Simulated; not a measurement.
## GaN (honeycomb monolayer): band edges against the vacuum level

How far do hybrids and GW move each band edge of GaN (honeycomb monolayer) on an absolute scale?

Program: an electronic-structure code. Level of theory: density functionals and G0W0, plane waves, PAW, Coulomb interaction cut off across the vacuum. Results are calculated unless marked as measured.

### Step 1. Starting point

The cell holds 2 atoms: 1 Ga and 1 N. Cell: a = 3.212 Å, b = 3.212 Å, c = 23.200 Å, α = 90.0°, β = 90.0°, γ = 120.0°. Vacuum lies along c.

The structure was relaxed with PBE. The runs that relaxed it are not among those shown. The Coulomb interaction is cut off across the vacuum.

### Step 2. PBE, 9×9×1 mesh

Levels along a band path, at the cheap level, show where the edges lie and whether the meshes to come will hold them.

This step: DFT, PBE, plane waves, PAW; PAW set soft_1.

input.yaml reads:

```yaml
crystal:
  lattice:
    - [3.2121602344, 0.0, 0.0]
    - [-1.6060801172, 2.781812364, 0.0]
    - [0.0, 0.0, 23.2]
  atoms:
    - { symbol: Ga, position: [0.3333333333, 0.6666666667, 0.4999998985] }
    - { symbol: "N", position: [0.6666666667, 0.3333333333, 0.5000001015] }
  periodic: [true, true, false]
kpoints:
  mp_grid: { grid: [9, 9, 1] }
  band_path:
    path:
      - [0, 0, 0]
      - [0.5, 0, 0]
      - [0.3333333333333, 0.3333333333333, 0]
      - [0, 0, 0]
    npoints: 10
hamiltonian:
  xc: pbe
  pseudopotentials: { kind: paw, paw: { folder: soft_1 } }
scf:
  occupations: { method: fermi_dirac, width: 0.02 }
  n_extra_bands: 4
output:
  eigenvalues: true
  write_density: true
  write_potential: true
  elf: true
  volumetric_format: npy
```

Started as:

```
> dft run input.yaml --threads 3 --pin off --max-ram 92160MiB --backend cuda --events-out ev --progress --plain --runs-dir out --devices 1 --max-vram 13GiB
```

Numbers of over 12 decimals in the logs are rounded to 6 here.

The program printed:

```text
Warning: the atoms were moved onto the symmetric positions of the space group found under crystal.symmetry.tolerance 1.0e-5 (fractional; no operation is sought that the atoms, as they stand in a round, miss by more than twice it, and no atom is moved by as much as it), and the run uses the moved positions. Before a round's move an operation carried an atom to 4.71e-6 Å from where it should land, the largest such dist [...]
scf.n_extra_bands = 4 over 9 filled bands (N_el = 18.0): the run solves 13 bands
GPUs: using 1 of 1 available (devices: 1).
Engine: dft, x86_64-unknown-linux-gnu
Pseudopotentials: kind: paw
Pseudopotential: Ga, paw, valence charge 13, recommended cutoff 420 eV (normal), soft_1/Ga.paw
Pseudopotential: N, paw, valence charge 5, recommended cutoff 420 eV (normal), soft_1/N.paw
Functional definition: PBE
  parameter kappa = 0.804
  parameter beta = 0.066725
  exchange = pbe_x(kappa = kappa, mu = beta*pi^2/3)
  correlation = pbe_c(beta = beta)
device memory: the entry about to start is reckoned to put 1.2 GiB on a device that reports 59.4 GiB free (of which the cap on the GPU budget leaves the run 13.0 GiB)
GPU FFT provider: cuFFT
GPU libraries: cuBLAS 13.8.2, cuFFT 12.4.0, cuSOLVER 12.3.4
Crystal: 2 atoms, lattice volume = 207.307 Å³
Basis set: ecut = 420 eV, 4085 PW (Γ)
Bands: 13, of which v1, the nominal top of the filled ones, is band 9 counted from 1 (8 counted from 0)
Symmetry: 12 space group operations
Space group: P-6m2 (ITA 187), of the structure as read, at distance tolerance 5.9e-5 Å
k-points: 12 of 81 (time reversal used)
Non-local potential: Ga, projectors of the file, l = 0: 2, l = 1: 2, l = 2: 3, l = 3: 1
Non-local potential: N, projectors of the file, l = 0: 2, l = 1: 2, l = 2: 1
PAW form: soft (Blöchl's): semilocal exchange-correlation on the pseudo side does not see the compensation charge
PAW one-centre angular grid: Ga, 590 points (default); XC on 64 Gauss nodes
PAW one-centre angular grid: N, 110 points (default); XC on 64 Gauss nodes
Initial density: superposition of atomic densities (neutral atoms: chi_scale 0, normalization atom)
Initial wavefunctions: pseudopotential atomic-orbital guess
GPU buffer pool allocated for 92160 grid points (all kernels)
GPU transforms: local potential and band sums: pruned to the plane-wave sphere, on 24×24×160
Functional: x = pbe(κ = 0.804, μ = 0.219515), c = pbe(β = 0.066725)
SCF iter   1: F=—  HF=-4170.024835 eV  |F-HF|=—  |Δ(HF+E_count)|=         —  Δρ=6.16e-2  dr2=1.02e1  ethr=3.10e-3  ⟨swp⟩=8.2  Hψ=1279  notcnv=0
preconditioner: auto → none  [insulator: Δε(μ)=4.308 eV  Ē_g=16.933 eV  σ=0.020 eV  W_gap=1.00  n_scr=12 (ndim 8)  ℏωp=10.9 eV  f_vac=0.785  D(μ)=0.00/eV (n_scr^D=0)  ε∞_Penn≈1.4]
SCF iter   2: F=—  HF=-4168.245075 eV  |F-HF|=—  |Δ(HF+E_count)|=    1.78e0  Δρ=4.73e-2  dr2=4.06e0  ethr=3.10e-3  ⟨swp⟩=4.1  Hψ=527  notcnv=0
SCF iter   3: F=—  HF=-4167.226079 eV  |F-HF|=—  |Δ(HF+E_count)|=    1.02e0  Δρ=9.77e-3  dr2=1.16e-1  ethr=3.10e-3  ⟨swp⟩=3.1  Hψ=455  notcnv=0
SCF iter   4: F=—  HF=-4167.227882 eV  |F-HF|=—  |Δ(HF+E_count)|=   1.80e-3  Δρ=3.92e-3  dr2=2.66e-2  ethr=6.46e-4  ⟨swp⟩=3.8  Hψ=465  notcnv=0
SCF iter   5: F=—  HF=-4167.213294 eV  |F-HF|=—  |Δ(HF+E_count)|=   1.46e-2  Δρ=1.34e-3  dr2=4.73e-3  ethr=1.48e-4  ⟨swp⟩=3.0  Hψ=354  notcnv=0
SCF iter   6: F=—  HF=-4167.212013 eV  |F-HF|=—  |Δ(HF+E_count)|=   1.28e-3  Δρ=6.99e-4  dr2=1.07e-3  ethr=2.63e-5  ⟨swp⟩=3.2  Hψ=274  notcnv=0
SCF iter   7: F=—  HF=-4167.211679 eV  |F-HF|=—  |Δ(HF+E_count)|=   3.34e-4  Δρ=4.34e-5  dr2=4.57e-6  ethr=5.92e-6  ⟨swp⟩=3.2  Hψ=299  notcnv=0
SCF iter   8: F=—  HF=-4167.211753 eV  |F-HF|=—  |Δ(HF+E_count)|=   7.42e-5  Δρ=1.43e-5  dr2=3.17e-7  ethr=2.54e-8  ⟨swp⟩=3.1  Hψ=330  notcnv=0
SCF iter   9: F=—  HF=-4167.211753 eV  |F-HF|=—  |Δ(HF+E_count)|=   4.23e-9  Δρ=1.12e-5  dr2=2.46e-7  ethr=5.56e-10  ⟨swp⟩=7.0  Hψ=911  notcnv=0
SCF iter  10: F=-4167.211753 eV  HF=-4167.211753 eV  |F-HF|=6.60e-8  |Δ(HF+E_count)|=   9.74e-8  Δρ=5.27e-6  dr2=5.30e-8  ethr=5.56e-10  ⟨swp⟩=1.1  Hψ=471  notcnv=0
SCF 1 converged in 10 iterations: F = -4167.211753 eV  dr2 = 5.30e-8
[...]
device memory: the entry about to start is reckoned to put 1.1 GiB on a device that reports 57.1 GiB free (of which the cap on the GPU budget leaves the run 13.0 GiB)
NSCF: frozen V_eff on 31 k-points, pencils in batches of 32, up to order 60
WARN: The output density's exchange-correlation potential varies sharply where the density is thin. Do not read a vacuum level from v_tot or v_xc, or from such a field of the output density. On a cell that repeats whose density bears no net charge and no dipole along the vacuum's axis use v_es (v_loc + v_h of the components); under efield.dipole_correction with no amplitude use v_es + v_field, which holds any externa [...]
SCF converged after 10 iterations
Free energy (F): -4167.211753 eV
Harris-Foulkes:  -4167.211753 eV  (|F-HF|=6.60e-8)
Internal energy: -4167.211753 eV  (E = F + TS)
E sigma→0 (E₀):  -4167.211753 eV
Fermi energy:    -4.209018 eV
--- Per-component energies (eV) ---
  E_band       = -269.324916
  E_kinetic    = 238.256525
  E_local      = -18785.979524  (includes V_loc(G=0)·N_el)
  E_nonlocal   = -55.988831
  E_hartree    = 9447.843911
  E_xc         = -121.207257
  E_vxc        = -129.227244  (∫ρ·V_xc dr)
  E_paw        = -2122.309526  (= ΣΔE_a)
  E_vpaw       = -432.075409  (= ΣTr[D̂ρ^β])
  E_aug_tail   = 0.000676  (compensation charges beyond the density's cutoff)
  E_ewald      = 7232.172273
  E_smearing   = -0.000000  (= −TS)
  E_closure    = 0.000000  (closes the sum)
  Σ components = -4167.211753   (vs F -4167.211753, Δ=0.00e0)
--- Band table (eV; the first three rows and the last of 12) ---
  k-point 0: bands = [... 5 lower, -17.7569, -7.8613, -5.5922, -5.5922, -3.1383, -0.5240 (-0.5277°), -0.1406, 0.6263]
  k-point 1: bands = [... 5 lower, -17.6896, -7.6681, -6.5984, -5.8362, -2.4210, -0.3594 (-0.3619°), 0.1634, 0.8193]
  k-point 2: bands = [... 5 lower, -17.4703, -8.3580, -7.1259, -6.4015, -1.3743, -0.0070 (-0.0074°), 0.9338, 1.3601]
  k-point 11: bands = [... 5 lower, -16.2240, -10.8420, -9.5338, -5.2937, -0.2255, 2.0874, 3.5797, 4.0465]
  ° read free of the cell's end (the report's vacuum.weakly_bound_levels)
```

Wall time 8.6 s (1 × NVIDIA H100 80GB HBM3 (shared by 6 runs) with 3 threads of AMD EPYC 7R13 (Zen 3), shared host); peak memory 0.93 GiB; 3.7 s of CPU time.

In the SCF lines HF is the Harris–Foulkes energy and dr2 the Hartree energy of the density residual, in eV; the loop may stop once dr2 is under the threshold and the program's other checks hold. Hψ counts applications of the Hamiltonian.

This step gave:

```yaml
filled_bands: 9
gap: 2.155 eV
valence_top_at: K
conduction_bottom_at: Γ
least_direct_gap: 2.454 eV
cell_height: 23.2 Å
thickness_between_outer_atoms: 1.78e-15 Å
ionisation_potential_top_face: 5.294 eV
electron_affinity_top_face: 3.138 eV
```

The gap is indirect, with the least direct gap 0.30 eV higher.

Table of planar mean of the electrostatic potential energy by height above the sheet's middle:

```tsv
height above the sheet's middle (Å)	planar mean of the electrostatic potential energy (eV)
-4.0	-5.0e-4
-3.5	-0.00203
-3.0	-0.00904
-2.5	-0.0378
-2.0	-0.157
-1.5	-0.659
-1.0	-2.88
-0.5	-7.77
0.0	-9.12
0.5	-7.77
1.0	-2.88
1.5	-0.659
2.0	-0.157
2.5	-0.0378
3.0	-0.00904
3.5	-0.00203
4.0	-5.0e-4
```

### Step 3. r2SCAN, 9×9×1 mesh

The meta-GGA depends on the orbitals through the kinetic-energy density, which usually opens the gap somewhat.

This step: DFT, r2SCAN, plane waves, PAW; PAW set soft_1.

input.yaml reads:

```yaml
crystal:
  lattice:
    - [3.2121602344, 0.0, 0.0]
    - [-1.6060801172, 2.781812364, 0.0]
    - [0.0, 0.0, 23.2]
  atoms:
    - { symbol: Ga, position: [0.3333333333, 0.6666666667, 0.4999998985] }
    - { symbol: "N", position: [0.6666666667, 0.3333333333, 0.5000001015] }
  periodic: [true, true, false]
kpoints:
  mp_grid: { grid: [9, 9, 1] }
  band_path:
    path: [[0.0, 0.0, 0.0], [0.5, 0.0, 0.0], [0.3333333333, 0.3333333333, 0.0]]
    npoints: 1
hamiltonian:
  xc: r2scan
  pseudopotentials: { kind: paw, paw: { folder: soft_1 } }
scf:
  occupations: { method: fixed }
  n_extra_bands: 4
output:
  eigenvalues: true
```

The program printed:

```text
[...]
GPUs: using 1 of 1 available (devices: 1).
[...]
GPU FFT provider: cuFFT
GPU libraries: cuBLAS 13.8.2, cuFFT 12.4.0, cuSOLVER 12.3.4
Crystal: 2 atoms, lattice volume = 207.307 Å³
Basis set: ecut = 500 eV, 5251 PW (Γ), exchange–correlation on 96×96×720 points (64 copies of the dense FFT grid, shifted against one another)
Bands: 13, of which v1, the nominal top of the filled ones, is band 9 counted from 1 (8 counted from 0)
Symmetry: 12 space group operations
[...]
k-points: 12 of 81 (time reversal used)
[...]
GPU buffer pool allocated for 103680 grid points (all kernels)
[...]
SCF iter   1: F=—  HF=-4177.820955 eV  |F-HF|=—  |Δ(HF+E_count)|=         —  Δρ=5.85e-2  dr2=9.13e0  dr2_τ=7.19e-1  ethr=3.10e-3  ⟨swp⟩=5.2  Hψ=936  notcnv=0  defer=22
[...]
SCF iter   8: F=-4175.466921 eV  HF=-4175.466921 eV  |F-HF|=3.03e-9  |Δ(HF+E_count)|=   1.16e-7  Δρ=1.68e-6  dr2=3.87e-9  dr2_τ=1.13e-10  ethr=5.56e-10  ⟨swp⟩=10.3  Hψ=1027  notcnv=0
SCF 1 converged in 8 iterations: F = -4175.466921 eV  dr2 = 3.87e-9
[...]
NSCF: frozen V_eff on 3 k-points
SCF converged after 8 iterations
Free energy (F): -4175.466921 eV
[...]
Internal energy: -4175.466921 eV  (E = F + TS)
E sigma→0 (E₀):  -4175.466921 eV
Fermi energy:    -5.535438 eV
[...]
--- Band table (eV; the first three rows and the last of 12) ---
  k-point 0: bands = [... 5 lower, -18.3956, -8.1607, -5.7815, -5.7815, -2.9552, -0.2359 (-0.2474°), 0.1047, 0.7448]
  k-point 1: bands = [... 5 lower, -18.3315, -7.9613, -6.7901, -6.0330, -2.2357, -0.0641 (-0.0717°), 0.3956, 0.9368]
  k-point 2: bands = [... 5 lower, -18.1257, -8.5933, -7.4030, -6.6167, -1.1475, 0.3021 (0.3011°), 1.1602, 1.4841]
  k-point 11: bands = [... 5 lower, -16.9558, -11.0878, -9.8332, -5.5354, 0.0470, 2.5048, 3.8577, 4.4527]
  ° read free of the cell's end (the report's vacuum.weakly_bound_levels)
```

It took 10 s on 1 × NVIDIA H100 80GB HBM3 (shared by 6 runs) with 3 threads; peak memory 1.2 GiB; 4.3 s of CPU time.

This step gave:

```yaml
gap: 2.580 eV
valence_top_at: K
conduction_bottom_at: Γ
least_direct_gap: 2.826 eV
cell_height: 23.2 Å
thickness_between_outer_atoms: 1.78e-15 Å
ionisation_potential_top_face: 5.535 eV
electron_affinity_top_face: 2.955 eV
```

The gap stands +0.42 eV against PBE.

### Step 4. HSE06, 9×9×1 mesh

HSE06 mixes in a quarter of exact exchange at short range. Exchange couples all pairs of k points, which makes a full band path dear, so levels are read on the mesh and at chosen points.

This step: DFT, HSE06, plane waves, PAW; PAW set soft_1.

Edit input.yaml of step 3 so:

```diff
@@ -15,3 +15,3 @@
 hamiltonian:
-  xc: r2scan
+  xc: hse06
   pseudopotentials: { kind: paw, paw: { folder: soft_1 } }
@@ -20,2 +20,3 @@
   n_extra_bands: 4
+  convergence: { dr2_threshold: 1.0e-10 }
 output:
```

The program printed:

```text
[...]
GPUs: using 1 of 1 available (devices: 1).
[...]
davidson cushion auto → on  (no smearing: the cushion is to keep the highest requested band from converging to the state above it; pin scf.eigensolver.cushion to override)
[...]
GPU FFT provider: cuFFT
GPU libraries: cuBLAS 13.8.2, cuFFT 12.4.0, cuSOLVER 12.3.4
Crystal: 2 atoms, lattice volume = 207.307 Å³
Basis set: ecut = 420 eV, 4085 PW (Γ)
[...]
--- Band table (eV; the first three rows and the last of 12) ---
  k-point 0: bands = [... 5 lower, -20.2414, -8.7299, -6.2517, -6.2517, -2.5974, -0.3359, 0.0297, 0.7274]
  k-point 1: bands = [... 5 lower, -20.1493, -8.5214, -7.2664, -6.5108, -1.9336, -0.1455, 0.3402, 0.9293]
  k-point 2: bands = [... 5 lower, -19.8571, -9.1673, -7.9376, -7.1120, -0.8714, 0.3230, 1.1311, 1.4908]
  k-point 11: bands = [... 5 lower, -18.4617, -11.7834, -10.4642, -6.0041, 0.4018, 3.0493, 3.9542, 4.6707]
  the weakly bound empty levels are not read free of the cell's end (exact_exchange)
[key lines of the parts left out:]
Free energy (F): -4167.594162 eV
Fermi energy:    -6.004127 eV
```

Elapsed: 17 s, on 1 × NVIDIA H100 80GB HBM3 (shared by 6 runs) with 3 threads; peak memory 1.4 GiB.

This step gave:

| Property | Result |
| --- | --- |
| gap | 3.407 eV |
| valence top at | K |
| conduction bottom at | Γ |
| least direct gap | 3.654 eV |
| ionisation potential (top face) | 6.004 eV |
| electron affinity (top face) | 2.597 eV |

The gap stands +1.25 eV against PBE.

### Step 5. PBE0, 9×9×1 mesh

PBE0 keeps its quarter of exact exchange at all distances, which suits crystals with ε∞ near 4 best.

This step: DFT, PBE0, plane waves, PAW; PAW set soft_1.

Edit input.yaml of step 4 so:

```diff
@@ -15,3 +15,3 @@
 hamiltonian:
-  xc: hse06
+  xc: pbe0
   pseudopotentials: { kind: paw, paw: { folder: soft_1 } }
@@ -20,3 +20,2 @@
   n_extra_bands: 4
-  convergence: { dr2_threshold: 1.0e-10 }
 output:
```

The program printed:

```text
[...]
GPUs: using 1 of 1 available (devices: 1).
[...]
GPU FFT provider: cuFFT
GPU libraries: cuBLAS 13.8.2, cuFFT 12.4.0, cuSOLVER 12.3.4
Crystal: 2 atoms, lattice volume = 207.307 Å³
Basis set: ecut = 420 eV, 4085 PW (Γ)
Bands: 13, of which v1, the nominal top of the filled ones, is band 9 counted from 1 (8 counted from 0)
Symmetry: 12 space group operations
[...]
k-points: 12 of 81 (time reversal used)
[...]
--- Band table (eV; the first three rows and the last of 12) ---
  k-point 0: bands = [... 5 lower, -20.6616, -9.1544, -6.6254, -6.6254, -2.2697, -0.1251, 0.1611, 0.8300]
  k-point 1: bands = [... 5 lower, -20.5696, -8.9447, -7.6550, -6.8892, -1.5968, 0.0777, 0.4600, 1.0307]
  k-point 2: bands = [... 5 lower, -20.2775, -9.5785, -8.3564, -7.4986, -0.5275, 0.5983, 1.2425, 1.5848]
  k-point 11: bands = [... 5 lower, -18.8777, -12.2108, -10.8829, -6.3962, 0.7572, 3.4318, 4.3046, 5.0257]
  the weakly bound empty levels are not read free of the cell's end (exact_exchange)
[key lines of the parts left out:]
Free energy (F): -4167.692188 eV
Fermi energy:    -6.396237 eV
```

The job ended after 20 s (1 × NVIDIA H100 80GB HBM3 (shared by 6 runs) with 3 threads; peak memory 1.4 GiB; 19 s of CPU time).

Numbers from this step:

| Item | Value |
| --- | --- |
| gap | 4.127 eV |
| valence top at | K |
| conduction bottom at | Γ |
| least direct gap | 4.356 eV |
| ionisation potential (top face) | 6.396 eV |
| electron affinity (top face) | 2.270 eV |

The gap stands +1.97 eV against PBE.

### Step 6. G0W0@PBE, 98 bands, 9×9×1 mesh

G0W0 replaces the xc potential by the self-energy, built once from these orbitals. Only a window of levels is corrected, while the sums run over the empty bands that the input names. This step takes PAW set soft_1 files.

This step: G0W0 on PBE, plane waves, PAW; PAW set soft_1.

input.yaml reads:

```yaml
crystal:
  lattice:
    - [3.2121602344, 0.0, 0.0]
    - [-1.6060801172, 2.781812364, 0.0]
    - [0.0, 0.0, 23.2]
  atoms:
    - { symbol: Ga, position: [0.3333333333, 0.6666666667, 0.4999998985] }
    - { symbol: "N", position: [0.6666666667, 0.3333333333, 0.5000001015] }
  periodic: [true, true, false]
kpoints:
  mp_grid: { grid: [9, 9, 1] }
hamiltonian:
  xc: pbe
  pseudopotentials: { kind: paw, paw: { folder: soft_1 } }
scf:
  occupations: { method: fixed }
gw:
  n_empty_bands: 89
  ecut_chi: 33.0
  qp_bands: [v2, c2]
  qp_kpoints: band_edges
  screening: { model: contour_deformation }
```

The program printed:

```text
[...]
GPUs: using 1 of 1 available (devices: 1).
[...]
GPU FFT provider: cuFFT
GPU libraries: cuBLAS 13.8.2, cuFFT 12.4.0, cuSOLVER 12.3.4
Crystal: 2 atoms, lattice volume = 207.307 Å³
Basis set: ecut = 420 eV, 4085 PW (Γ)
Bands: 13, of which v1, the nominal top of the filled ones, is band 9 counted from 1 (8 counted from 0)
Symmetry: 12 space group operations
[...]
10    11      1.5169    -8.8677    -3.7110   -14.1851  0.7597     3.2608     3.1232  root ?
    11     8     -9.5338   -20.0918     4.0162   -15.2597  0.7047   -10.3814   -10.3497  root
    11     9     -5.2936   -21.0767     3.2633   -17.0944  0.7492    -6.0260    -6.0125  root
    11    10     -0.2254    -5.2396    -3.1660    -9.6559  0.8000     1.0713     1.0249  root
    11    11      2.0874    -9.4951    -4.0737   -15.3099  0.7382     3.9936     3.8286  root ?
[key lines of the parts left out:]
SCF converged after 9 iterations
Free energy (F): -4167.211753 eV
Fermi energy:    -5.293605 eV
```

It took 16 s on 1 × NVIDIA H100 80GB HBM3 (shared by 6 runs) with 3 threads; peak memory 1.1 GiB.

Numbers from this step:

- bands summed: 98
- plane waves in the screening matrix: 99
- G0W0 gap on the mesh: 4.027 eV
- k of the valence top: 0.3333, 0.3333, 0
- k of the conduction bottom: 0, 0, 0
- starting gap on the mesh: 2.155 eV
- least direct G0W0 gap on the computed points: 4.281 eV

The gap on the mesh goes from 2.16 eV to 4.03 eV, a correction of +1.87 eV. Between the two edge states, bare exchange in place of the xc potential would open the gap by 7.77 eV, and correlation takes back 5.90 eV.

[end of part 1 of 2]

[Paths, hosts, dates, memory and timing lines, banners, echoed tables and standing remarks are left out of the program output.]

[Logs are printed without paths, hosts, clocks, repeated set-up lines and the standing remarks that a program may print on its own settings, such as how far it seeks lower states.]

[Runs of the session that timed out or met a known fault of the program may be left out.]

[Cells called generated may have been cut or substituted from an entry of the Crystallography Open Database or the Materials Project.]

[Hosts, paths, dates, database ids (printed as entryN), source tags and the programs' standing remarks are cut or masked in the printed files.]
